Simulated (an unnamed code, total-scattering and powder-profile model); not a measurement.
# A powder scan of CsV4

Simulated profile: kinematic lines, pseudo-Voigt shape with a Gaussian part from the instrument and a Lorentzian part 0.9λ/(D cos θ) + 4ε tan θ from the sample; no absorption or asymmetry.

Set-up: Cu Kα1+Kα2 X-rays, λ = 1.5406 Å (Kα1); 5° to 80° in steps of 0.01°; instrument width H² = U tan²θ + V tan θ + W with U = 0.0225, V = -0.0033, W = 0.01 deg²; strongest peak 10000 counts, Poisson noise, background 2 % of it at low angle. The phase is pure CsV4. The structure is made up (other elements in a known structure type) and was relaxed with DFT (PBEsol) in that symmetry; it need not be stable. Peaks picked from the smoothed scan:

```tsv
2θ (°)	height	FWHM (°)
10.360	1.4	0.101
20.827	31.5	0.124
25.321	15.3	0.135
29.390	100.0	0.145
31.454	4.9	0.156
35.307	8.8	0.160
36.284	14.1	0.169
36.900	33.6	0.170
41.324	1.4	0.187
42.360	8.2	0.191
44.900	0.6	0.215
47.989	33.8	0.202
50.769	14.9	0.207
54.707	7.9	0.227
55.461	4.6	0.176
56.320	0.6	0.142
57.560	2.2	0.187
59.760	14.1	0.254
60.940	1.8	0.271
63.989	3.6	0.165
65.504	3.5	0.337
68.201	5.3	0.162
70.101	0.5	0.140
74.641	2.8	0.198
76.753	0.5	0.100
77.869	3.8	0.187
78.501	1.3	0.208
```

Picked widths are read at half the prominence, so those of peaks with close neighbours or at the end of the range are artefacts. Each line has a Kα2 partner, which isn't picked apart here.

**Task.** Index the well-separated peaks and refine the cell.

On tetragonal axes (1/d² = (h² + k²)/a² + l²/c²) the peaks free of neighbours at other d are 20.827° = 004, 25.321° = 101, 29.390° = 103, 31.454° = 006, 35.307° = 110, 36.284° = 105, 36.900° = 112, 42.360° = 008, 47.989° = 116, 50.769° = 200, 54.707° = 109, 55.461° = 204, 57.560° = 211, 59.760° = 213, 60.940° = 206, 63.989° = 215, 68.201° = 208, 74.641° = 220. Least squares on the picked positions gives a = 3.5933 Å, c = 17.0562 Å, r.m.s. 0.0088° in 2θ. The other picked peaks are weak, overlap or lie at the end of the range, and are left out of the fit. Where Kα1 and Kα2 aren't resolved the maximum lies above the Kα1 position, which biases the cell low.

The simulation used a = 3.5934 Å, c = 17.0578 Å in I4/mmm, with microstrain 0.0002; 32 lines above 0.2 % of the strongest lie in the range and 27 maxima were picked. The fitted edges miss the true ones by up to 0.0016 Å.

All indices obey h+k+l=2n, so the lattice is body-centred (I). The space group sets no further condition on zones or rows. Absences alone leave I4, I-4, I4/m, I422, I4mm, I-4m2, I-42m and I4/mmm; intensities must choose among them.

The run (unnamed code, cell relaxation, PBEsol, spin-polarised, CsV4, 5 atoms, k-mesh 8×8×8, cutoff 420 eV) took 4.4 min on 4 threads of Arm Neoverse V1, shared host.

[Logs are printed without paths, hosts, clocks, repeated set-up lines and the standing remarks that a program may print on its own settings, such as how far it seeks lower states.]

[A formula made up here can match a known compound.]
